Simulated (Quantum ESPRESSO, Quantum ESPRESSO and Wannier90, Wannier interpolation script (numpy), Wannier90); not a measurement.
**2H NiF2 monolayer: intrinsic Hall effects**

Aim: the intrinsic anomalous Hall and Nernst conductivities of 2H NiF2 monolayer, and how far they are converged.

Main program and level: Quantum ESPRESSO and Wannier90; PBE, plane waves, spinors with spin–orbit coupling; Wannier interpolation.

Report form: the programs' logs are mostly left out.

**1. The starting structure**

The cell holds 3 atoms: 1 Ni and 2 F. Its edges and angles: a = 2.306 Å, b = 2.306 Å, c = 15.340 Å, α = 90.0°, β = 90.0°, γ = 120.0°. own sheet built from covalent radii, 13 A of vacuum; start for a relaxation. Vacuum lies along c.

 

**2. Coarse relaxation**

The built sheet is only a guess, so atoms and in-plane cell are relaxed first, cheaply: no spin–orbit coupling and a coarse mesh. The height of the cell is held.

relax.in

```
&control
  calculation = 'vc-relax', prefix = 'w', outdir = './tmp', pseudo_dir = './pseudo', forc_conv_thr = 2e-03, etot_conv_thr = 1e-5, nstep = 45
/
&system
  ibrav = 0, nat = 3, ntyp = 2
  ecutwfc = 88
  occupations = 'smearing', smearing = 'fd', degauss = 0.003675
  nspin = 2
  starting_magnetization(1) = 0.167
/
&electrons
  conv_thr = 1e-09, mixing_beta = 0.4, electron_maxstep = 100
/
&ions
/
&cell
  cell_dofree = '2Dxy', press_conv_thr = 2.0
/
CELL_PARAMETERS angstrom
 2.3059400000 0.0000000000 0.0000000000
 -1.1529700000 1.9970030000 0.0000000000
 0.0000000000 0.0000000000 15.3400000000
ATOMIC_SPECIES
 Ni 1.0 Ni.upf
 F 1.0 F.upf
ATOMIC_POSITIONS crystal
 Ni 0.0000000000 0.0000000000 0.5000000000
 F 0.3333333300 0.6666666700 0.5764107200
 F 0.3333333300 0.6666666700 0.4235892800
K_POINTS automatic
 8 8 1 0 0 0
```

Command:

```
OMP_NUM_THREADS=1 mpirun -n 4 pw.x -nk 4 -in relax.in > relax.out
```

The job ended after 64 s (4 MPI ranks of Intel Xeon Platinum 8488C (Sapphire Rapids), shared host; 4.2 min of CPU time).

Over 7 geometries the lattice constant goes from 2.306 to 2.574 Å and the thickness between the outer atoms from 2.34 to 2.69 Å; the total force ends at 0.0095 eV/Å.

**3. Relaxation**

A finer mesh and a tighter force limit finish the relaxation; a new start also renews the basis for the changed cell.

relax.in

```
&control
  calculation = 'vc-relax', prefix = 'w', outdir = './tmp', pseudo_dir = './pseudo', forc_conv_thr = 4e-04, etot_conv_thr = 1e-5, nstep = 45
/
&system
  ibrav = 0, nat = 3, ntyp = 2
  ecutwfc = 88
  occupations = 'smearing', smearing = 'fd', degauss = 0.003675
  nspin = 2
  starting_magnetization(1) = 0.167
/
&electrons
  conv_thr = 1e-09, mixing_beta = 0.4, electron_maxstep = 100
/
&ions
/
&cell
  cell_dofree = '2Dxy', press_conv_thr = 0.5
/
CELL_PARAMETERS angstrom
 2.5735296990 0.0000000000 0.0000000000
 -1.2867648495 2.2287420967 0.0000000000
 0.0000000000 0.0000000000 15.3400000000
ATOMIC_SPECIES
 Ni 1.0 Ni.upf
 F 1.0 F.upf
ATOMIC_POSITIONS crystal
 Ni -0.0000000000 0.0000000000 0.5000000000
 F 0.3333333333 0.6666666667 0.5876176255
 F 0.3333333333 0.6666666667 0.4123823745
K_POINTS automatic
 10 10 1 0 0 0
```

The job ended after 2.1 min (4 MPI ranks).

Over 8 geometries the lattice constant goes from 2.574 to 2.765 Å and the thickness between the outer atoms from 2.69 to 2.52 Å; the total force ends at 5.0e-4 eV/Å.

**4. The state with spin–orbit coupling**

Anomalous and spin Hall currents need spin–orbit coupling here, so the states are spinors from the start. The run fixes the density and the energy scale for the windows of the Wannier step. With the coupling on, the direction of the moments lowers the symmetry and decides which components may be finite.

Starting order: parallel moments, majority spin along (0.00, 0.00, 1.00).

scf.in

```
&control
  calculation = 'scf', prefix = 'w', outdir = './tmp', pseudo_dir = './pseudo'
/
&system
  ibrav = 0, nat = 3, ntyp = 2
  ecutwfc = 83
  occupations = 'smearing', smearing = 'mv', degauss = 0.009996
  nbnd = 39
  noncolin = .true., lspinorb = .true.
  starting_magnetization(1) = 0.167, angle1(1) = 0.0000, angle2(1) = 0.0000
/
&electrons
  conv_thr = 1e-09, mixing_beta = 0.1, mixing_mode = 'plain', electron_maxstep = 100
/
CELL_PARAMETERS angstrom
 2.76530479 0.00000000 0.00000000
 -1.38265240 2.39482420 0.00000000
 0.00000000 0.00000000 15.34000000
ATOMIC_SPECIES
 Ni 1.0 Ni.upf
 F 1.0 F.upf
ATOMIC_POSITIONS crystal
 Ni 0.00000000 0.00000000 0.50000000
 F 0.33333333 0.66666667 0.58223596
 F 0.33333333 0.66666667 0.41776404
K_POINTS automatic
 9 9 1 0 0 0
```

Command:

```
OMP_NUM_THREADS=1 mpirun -n 4 pw.x -nk 4 -in scf.in > scf.out
```

Run time: 88 s. Hardware: 4 MPI ranks.

This step gave:

* Fermi energy: -2.654 eV
* magnetization: 0, 0, 1.99 μB
* absolute magnetization: 2.06 μB

Spin moment in the sphere by atom:

```tsv
atom	x (μB)	y (μB)	z (μB)	size
Ni1	0.00	0.00	1.60	1.60
F2	0.00	0.00	0.17	0.17
F3	0.00	0.00	0.17	0.17
```

The run ends ferromagnetic, in the typed pattern.

**5. States along a path**

A path that lies mostly off the mesh serves as the test of the interpolation.

bands.in

```
&control
  calculation = 'bands', prefix = 'w', outdir = './tmp', pseudo_dir = './pseudo', verbosity = 'low'
/
&system
  ibrav = 0, nat = 3, ntyp = 2
  ecutwfc = 83
  occupations = 'smearing', smearing = 'mv', degauss = 0.009996
  nbnd = 39
  noncolin = .true., lspinorb = .true.
  starting_magnetization(1) = 0.167, angle1(1) = 0.0000, angle2(1) = 0.0000
/
&electrons
  conv_thr = 1e-09, mixing_beta = 0.1, mixing_mode = 'plain', electron_maxstep = 100, diago_full_acc = .true.
/
CELL_PARAMETERS angstrom
 2.76530479 0.00000000 0.00000000
 -1.38265240 2.39482420 0.00000000
 0.00000000 0.00000000 15.34000000
ATOMIC_SPECIES
 Ni 1.0 Ni.upf
 F 1.0 F.upf
ATOMIC_POSITIONS crystal
 Ni 0.00000000 0.00000000 0.50000000
 F 0.33333333 0.66666667 0.58223596
 F 0.33333333 0.66666667 0.41776404
K_POINTS crystal_b
4
 0.00000000 0.00000000 0.00000000 10
 0.50000000 0.00000000 0.00000000 10
 0.33333333 0.33333333 0.00000000 10
 0.00000000 0.00000000 0.00000000 10
```

Command:

```
OMP_NUM_THREADS=1 mpirun -n 4 pw.x -nk 4 -in bands.in > bands.out
```

The job ended after 65 s (4 MPI ranks).

**6. Non-self-consistent run**

This interface needs every point of a uniform mesh, without symmetry, and many empty states for the outer window.

nscf.in

```
&control
  calculation = 'nscf', prefix = 'w', outdir = './tmp', pseudo_dir = './pseudo', verbosity = 'low'
/
&system
  ibrav = 0, nat = 3, ntyp = 2
  ecutwfc = 83
  occupations = 'smearing', smearing = 'mv', degauss = 0.009996
  nbnd = 102
  noncolin = .true., lspinorb = .true.
  starting_magnetization(1) = 0.167, angle1(1) = 0.0000, angle2(1) = 0.0000
  nosym = .true., noinv = .true.
/
&electrons
  conv_thr = 1e-09, mixing_beta = 0.1, mixing_mode = 'plain', electron_maxstep = 100, diago_full_acc = .true.
/
CELL_PARAMETERS angstrom
 2.76530479 0.00000000 0.00000000
 -1.38265240 2.39482420 0.00000000
 0.00000000 0.00000000 15.34000000
ATOMIC_SPECIES
 Ni 1.0 Ni.upf
 F 1.0 F.upf
ATOMIC_POSITIONS crystal
 Ni 0.00000000 0.00000000 0.50000000
 F 0.33333333 0.66666667 0.58223596
 F 0.33333333 0.66666667 0.41776404
K_POINTS crystal
36
 0.0000000000 0.0000000000 0.0000000000 0.02777778
 0.0000000000 0.1666666667 0.0000000000 0.02777778
 0.0000000000 0.3333333333 0.0000000000 0.02777778
 ... (the rest of the uniform mesh)
```

Command:

```
OMP_NUM_THREADS=1 mpirun -n 4 pw.x -nk 4 -in nscf.in > nscf.out
```

The job ended after 3.6 min (4 MPI ranks).

**7. The interface to Wannier90**

Overlaps between neighbouring points give spreads and the position operator; the spin matrices serve the spin current.

pw2wan.in

```
&inputpp
  outdir = './tmp', prefix = 'w', seedname = 'w'
  write_mmn = .true., write_amn = .true., write_spn = .true., spn_formatted = .true.
/
```

Command:

```
OMP_NUM_THREADS=1 mpirun -n 4 pw2wannier90.x -in pw2wan.in > pw2wannier90.out
```

It took 34 s on 4 MPI ranks; 2.2 min of CPU time.

**8. Wannier90**

The subspace is chosen for smoothness across the zone with the frozen states kept; with no localisation steps the functions are the projections of the trial orbitals on that subspace.

w.win

```
num_wann = 28
num_bands = 94
exclude_bands = 1-8
dis_win_max = 27.75
dis_froz_max = 0.35
dis_num_iter = 40
dis_conv_tol = 1e-7
dis_mix_ratio = 0.8
num_iter = 0
conv_tol = 1e-6
conv_window = 4
num_print_cycles = 50
guiding_centres = true
spinors = true
spn_formatted = true
write_u_matrices = true
begin projections
f=0.000000,0.000000,0.500000:s;d
f=0.333333,0.666667,0.582236:s;p
f=0.333333,0.666667,0.417764:s;p
end projections
begin unit_cell_cart
ang
 2.76530479 0.00000000 0.00000000
 -1.38265240 2.39482420 0.00000000
 0.00000000 0.00000000 15.34000000
end unit_cell_cart
begin atoms_frac
Ni 0.00000000 0.00000000 0.50000000
F 0.33333333 0.66666667 0.58223596
F 0.33333333 0.66666667 0.41776404
end atoms_frac
mp_grid = 6 6 1
begin kpoints
 0.0000000000 0.0000000000 0.0000000000
 0.0000000000 0.1666666667 0.0000000000
 0.0000000000 0.3333333333 0.0000000000
 ... (the rest of the uniform mesh)
end kpoints
```

Command:

```
OMP_NUM_THREADS=1 mpirun -n 4 wannier90.x w > wannier90.out
```

Wannier90's subspace iteration was stopped at its cap, which is common practice; the check of the interpolation is the first test of the model.

This step gave:

```
gauge-invariant spread : 12.30 Å²
diagonal spread        : 0.004098 Å²
off-diagonal spread    : 3.868 Å²
total spread           : 16.17 Å²
```

**9. Check of the interpolation**

Before any sum the model is held against the path.

w.win

```
(the same file with)
geninterp = true
```

Command:

```
OMP_NUM_THREADS=1 postw90.x w > geninterp.out
```

Wannier model against the run's bands. The electronic bands at the labelled points (eV, zero at the Fermi level; # counts the bands kept):

```tsv
point	#15	#16	#17	#18	#19	#20	#21	#22
Γ	-1.52	-1.40	-0.50	-0.37	0.03	0.12	2.52	2.78
halfway	-1.61	-1.49	-0.54	-0.36	0.09	0.39	6.21	6.54
M	-1.70	-1.55	-0.63	-0.26	0.36	0.63	9.06	9.52
halfway	-1.70	-1.39	-0.94	0.00	0.32	0.69	9.40	9.88
K	-1.46	-1.35	-1.24	0.15	0.34	0.71	9.77	10.26
halfway	-1.58	-1.56	-0.61	-0.27	0.06	0.52	6.87	7.23
Γ	-1.52	-1.40	-0.50	-0.37	0.03	0.12	2.52	2.78
```

The same for DFT:

```tsv
point	#15	#16	#17	#18	#19	#20	#21	#22
Γ	-1.52	-1.40	-0.50	-0.37	0.03	0.12	2.52	2.78
M	-1.70	-1.55	-0.63	-0.26	0.36	0.63	7.10	7.31
K	-1.46	-1.35	-1.24	0.15	0.34	0.71	7.95	8.21
Γ	-1.52	-1.40	-0.50	-0.37	0.03	0.12	2.52	2.78
```

Numbers from this step:

```yaml
miss_along_the_path_near_the_fermi_energy_r_m_s: 7.00e-4 eV
miss_along_the_path_near_the_fermi_energy_largest: 0.0023 eV
```

**10. Hall conductivity by postw90**

postw90 sums the same curvature point by point at zero temperature, here on a coarse mesh as a check of size and sign.

w.win

```
(the same file with)
berry = true
berry_task = ahc
berry_kmesh = 66 66 1
berry_curv_adpt_kmesh = 3
berry_curv_adpt_kmesh_thresh = 50
fermi_energy_min = -3.6542
fermi_energy_max = -1.6542
fermi_energy_step = 0.1
```

Command:

```
OMP_NUM_THREADS=1 mpirun -n 4 postw90.x w > ahc.out
```

T = 0 K, mesh [66, 66, 1]. Table of anomalous Hall conductivity, xy by shift of the Fermi energy, zero at the Fermi energy typed for the model:

```tsv
shift of the Fermi energy (eV)	anomalous Hall conductivity, xy (e²/h)
-1.000	-0.095
-0.900	-0.062
-0.800	-0.04
-0.700	-0.032
-0.600	-0.126
-0.500	-0.999
-0.400	-1
-0.300	-0.085
-0.200	0.05
-0.100	0.059
0.000	0.031
0.100	0.908
0.200	0.366
0.300	0.228
0.400	0.051
0.500	-0.031
0.600	-0.051
0.700	0.008
0.800	0
0.900	0
1.000	0
```

The scan is centred on the Fermi energy typed for the model. At zero temperature and on this coarse mesh it is a rough check: at zero shift it gives 0.031 against 0.118 from the script's dense sum.

**11. Sums over the zone**

Now the model is summed over the zone. Several meshes show the convergence; the finer ones use the symmetry of the state to skip equivalent points.

A script takes Wannier90's subspace and gauge as they are, with no iterations of its own, and reads the exact spin matrices. Pairs of states closer than 0.02 eV are damped in the spin and orbital sums (the key broadening serves the optics alone). Meshes are rounded to multiples of the Wannier mesh, and the results are averaged over the point group, which imposes its zeros and equalities. The cell holds 15.3 Å along the normal, vacuum included. Logs give S/cm of that cell; tables and results give the sheet's conductance, and components with a current or field along the normal have no meaning. The axis is that of the majority spin, which the programs print as a positive magnetization.

berry.in

```
seed = w
model = wannier90
reduce_mesh = true
fermi_energy = -2.65423
temperature = 100
threads = 4
electrons = 24
moments = -0.000 0.000 1.598  -0.000 0.000 0.174  0.000 -0.000 0.174
meshes = 66 66 1  144 144 1  216 216 1
outer_window = -26.83 27.75
frozen_window = -26.83 0.35
broadening = 0.1
plane = -0.5 -0.5 -0.0  1 0 0  0 1 0
plane_points = 61
node_window = 0.2
node_mesh = 14
filled_bands = 24
```

Command:

```
python berry.py berry.in
```

The model follows the run's bands within 1.5 eV of the Fermi energy to 0.7 meV r.m.s. and 2.3 meV at worst, inside the 50 and 400 meV that were set as limits.

On the meshes from coarse to fine the Hall conductance at 100 K reads 0.118, 0.117 and 0.118 e²/h. The value is small, and the last step changes it by about 6.1e-4.

On the meshes from coarse to fine the spin Hall component z:xy at 100 K reads 0.045, 0.045 and 0.045 (hbar/e) e²/h. The value is small.

Hybrid Wannier centre against k along the second vector; 7 of 24 lines; values in fraction of the first vector:

```tsv
k along the second vector	1	2	3	4	5	6	7
0.000	0	0.004	0.005	0.266	0.32	0.32	0.32
0.050	0	0.004	0.005	0.267	0.319	0.32	0.32
0.100	0	0.004	0.005	0.269	0.316	0.32	0.32
0.150	0	0.004	0.005	0.27	0.312	0.32	0.32
0.200	0	0	0.004	0.005	0.269	0.307	0.32
0.250	0	0	0	0.004	0.005	0.266	0.305
0.300	0	0	0	0.004	0.006	0.261	0.303
0.350	0	0	0	0.004	0.006	0.256	0.303
0.400	0	0	0	0.004	0.006	0.251	0.303
0.450	0	0	0	0.004	0.006	0.248	0.303
0.500	0	0	0	0.004	0.006	0.247	0.303
0.550	0	0	0	0.004	0.006	0.248	0.303
0.600	0	0	0	0.004	0.006	0.251	0.303
0.650	0	0	0	0.004	0.005	0.255	0.303
0.700	0	0	0.004	0.005	0.261	0.303	0.322
0.750	0	0	0.004	0.005	0.265	0.305	0.321
0.800	0	0	0.004	0.005	0.268	0.308	0.32
0.850	0	0.004	0.005	0.269	0.312	0.32	0.32
0.900	0	0.004	0.005	0.268	0.316	0.32	0.32
0.950	0	0.004	0.005	0.266	0.319	0.32	0.32
1.000	0	0.004	0.005	0.266	0.32	0.32	0.32
```

The flow of the hybrid Wannier centres of the lowest 24 bands gives Chern number 0; the Fermi energy cuts bands, so no quantised response follows.

T = 100 K, mesh [216, 216, 1]. The anomalous Hall conductivity, xy by shift of the Fermi energy, zero at the neutral filling:

```tsv
shift of the Fermi energy (eV)	anomalous Hall conductivity, xy (e²/h)
-1.50	-0.476
-1.35	-0.935
-1.20	-0.257
-1.05	-0.108
-0.95	-0.073
-0.80	-0.038
-0.65	-0.062
-0.50	-0.992
-0.35	-0.211
-0.20	0.053
-0.05	0.056
0.00	0.118
0.05	0.797
0.20	0.329
0.35	0.162
0.50	-0.039
0.65	0.038
0.80	0
0.95	0
1.05	0
1.20	0
1.35	0
1.50	0
```

T = 100 K, mesh [216, 216, 1]. Spin Hall conductivity, z:xy against shift of the Fermi energy, zero at the neutral filling:

shift of the Fermi energy (eV), spin Hall conductivity, z:xy ((hbar/e) e²/h) and a bar from the least value:
```
    -1.50     -0.233 #########
    -1.40     -0.384 ####
    -1.35     -0.403 ###
    -1.25     -0.148 ###########
    -1.20     -0.101 #############
    -1.10     -0.064 ##############
    -1.00     -0.043 ###############
    -0.95     -0.035 ###############
    -0.85     -0.024 ################
    -0.75     -0.017 ################
    -0.70     -0.019 ################
    -0.60     -0.091 #############
    -0.55     -0.289 #######
    -0.45     -0.502 
    -0.35     -0.114 #############
    -0.30     -0.032 ###############
    -0.20      0.014 #################
    -0.10      0.016 #################
    -0.05      0.015 #################
     0.00      0.045 ##################
     0.05      0.373 ############################
     0.10      0.423 ##############################
     0.20      0.158 #####################
     0.30      0.107 ####################
     0.35      0.079 ###################
     0.45     -0.006 ################
     0.55     -0.030 ###############
     0.60     -0.008 ################
     0.70     -0.001 ################
     0.75     -0.002 ################
     0.85     -0.002 ################
     0.95     -0.002 ################
     1.00     -0.002 ################
     1.10     -0.002 ################
     1.20     -0.002 ################
     1.25     -0.002 ################
     1.35     -0.002 ################
     1.40     -0.002 ################
     1.50     -0.002 ################
```

Sign(Ω) log10(1 + |Ω|/Å²), Ω along z of the filled states over k along [1.0, 0.0, 0.0] and k along [0.0, 1.0, 0.0].

Values, 12 rows by 16 columns, each cell a mean:
```
 0.016 -0.074 -0.139 -0.176 -0.187 -0.166 -0.120 -0.048  0.050  0.132  0.163  0.068  0.074  0.098  0.147  0.086
 0.122  0.042 -0.039 -0.096 -0.123 -0.123 -0.095 -0.039  0.044  0.123  0.142  0.009  0.045  0.038  0.034  0.149
 0.184  0.124  0.054 -0.009 -0.048 -0.061 -0.053 -0.025  0.033  0.102  0.167  0.103  0.039  0.049  0.039  0.092
 0.193  0.154  0.100  0.049  0.016 -0.009 -0.010 -0.005  0.021  0.075  0.120  0.169  0.141  0.046  0.014  0.107
 0.151  0.130  0.097  0.139  0.292 -0.075 -0.060 -0.002 -0.126  0.272  0.156  0.099  0.132  0.152  0.161  0.160
 0.062  0.056  0.044  0.030  0.113 -0.129 -0.210 -0.015 -0.130 -0.174  0.072  0.025  0.043  0.054  0.061  0.065
-0.065 -0.061 -0.054 -0.041 -0.025 -0.007 -0.002 -0.009 -0.017 -0.006  0.000 -0.008 -0.028 -0.043 -0.056 -0.061
-0.158 -0.160 -0.150 -0.129 -0.096 -0.054 -0.016 -0.002 -0.288 -0.206 -0.031 -0.014 -0.052 -0.094 -0.127 -0.149
-0.207 -0.222 -0.217 -0.199 -0.167 -0.116 -0.060 -0.015  0.054  0.268  0.155 -0.003 -0.042 -0.097 -0.150 -0.190
-0.211 -0.241 -0.248 -0.240 -0.210 -0.163 -0.100 -0.033  0.025  0.097  0.114  0.049  0.010 -0.053 -0.122 -0.180
-0.169 -0.218 -0.243 -0.246 -0.227 -0.186 -0.122 -0.044  0.039  0.097  0.127  0.127  0.098  0.039 -0.043 -0.121
-0.085 -0.154 -0.198 -0.220 -0.214 -0.184 -0.129 -0.050  0.047  0.121  0.171  0.189  0.180  0.140  0.074 -0.016
```
Columns: k along [1.0, 0.0, 0.0] from -0.5 to 0.5; rows upwards: k along [0.0, 1.0, 0.0] from -0.5 to 0.5.

**12. Spin Hall conductivity by postw90**

postw90 gives one component by its own formula, as a check of size and sign.

w.win

```
(the same file with)
berry = true
berry_task = shc
shc_method = qiao
berry_kmesh = 66 66 1
shc_alpha = 1
shc_beta = 2
shc_gamma = 3
kubo_adpt_smr = false
kubo_smr_fixed_en_width = 0.02
fermi_energy_min = -3.6542
fermi_energy_max = -1.6542
fermi_energy_step = 0.1
```

Command:

```
OMP_NUM_THREADS=1 mpirun -n 4 postw90.x w > shc.out
```

T = 0 K, mesh [66, 66, 1]. Spin Hall conductivity, z:xy against shift of the Fermi energy, zero at the Fermi energy typed for the model:

```tsv
shift of the Fermi energy (eV)	spin Hall conductivity, z:xy ((hbar/e) e²/h)
-1.000	-0.046
-0.900	-0.03
-0.800	-0.02
-0.700	-0.017
-0.600	-0.067
-0.500	-0.501
-0.400	-0.502
-0.300	-0.051
-0.200	0.014
-0.100	0.018
0.000	0.005
0.100	0.429
0.200	0.177
0.300	0.112
0.400	0.027
0.500	-0.015
0.600	-0.027
0.700	0.002
0.800	0
0.900	0
1.000	0
```

The scan is centred on the Fermi energy typed for the model. At zero temperature and on this coarse mesh it is a rough check: at zero shift it gives 0.005 against 0.045 from the script's dense sum.

**13. Summary of results**

- state: ferromagnetic
- anomalous Hall conductivity at 100 K, σ_xy: 0.118 e²/h
- anomalous Nernst conductivity at 100 K: -0.74 nA/K, in doubt
- spin Hall conductivity z:xy (spin:current,field) at 100 K: 0.045 (hbar/e) e²/h
- Wannier functions: 28, miss along the path 0.7 meV r.m.s. near the Fermi energy
- index from the hybrid centres: Chern number 0

At 100 K the intrinsic Hall conductivity of the sheet is 0.118 e²/h. The spin Hall conductivity z:xy is 0.045 (hbar/e) e²/h. Within ±1.0 eV this spin Hall component is largest in size, about -0.50, with the Fermi energy shifted by -0.45 eV, and it changes sign in that range; away from zero shift the mesh wasn't checked. The flow of the hybrid Wannier centres of the lowest 24 bands gives Chern number 0; the Fermi energy cuts bands, so no quantised response follows. In doubt: the Nernst value (not checked against a second model). A shift of the Fermi energy by ±0.1 eV moves the largest component between 0.056 and 0.89 e²/h, so doping, disorder or another functional can change it much. The curvature on the map reaches about 4.7 Å². In the results only the spin Hall component with the spin along the moments is given; where spin–orbit splittings are small, it also hangs on the damping of close pairs (0.02 eV here). Only the intrinsic part is computed; wherever there are carriers, scattering adds side-jump and skew parts of either sign. The typed magnetic state was kept; it was not shown to be the lowest, and a real sample may order otherwise. Without a Hubbard U, semilocal functionals describe the d shells of such compounds poorly.

[Logs and program files are shortened in this print: banners, set-up blocks, solver, clock and traceback lines can be left out without a mark of their own.]

[Logs are printed without paths, hosts, clocks, repeated set-up lines and the standing remarks that a program may print on its own settings, such as how far it seeks lower states.]

[Hosts, paths, dates, database ids (printed as entryN), source tags and the programs' standing remarks are cut or masked in the printed files.]

[Where a cell is said to come from a database of computed structures, the database is the Materials Project.]

[Lattice constants of own cells that a recipe calls measured were typed without a cited source.]

[This study's Quantum ESPRESSO runs used version 7.5.]
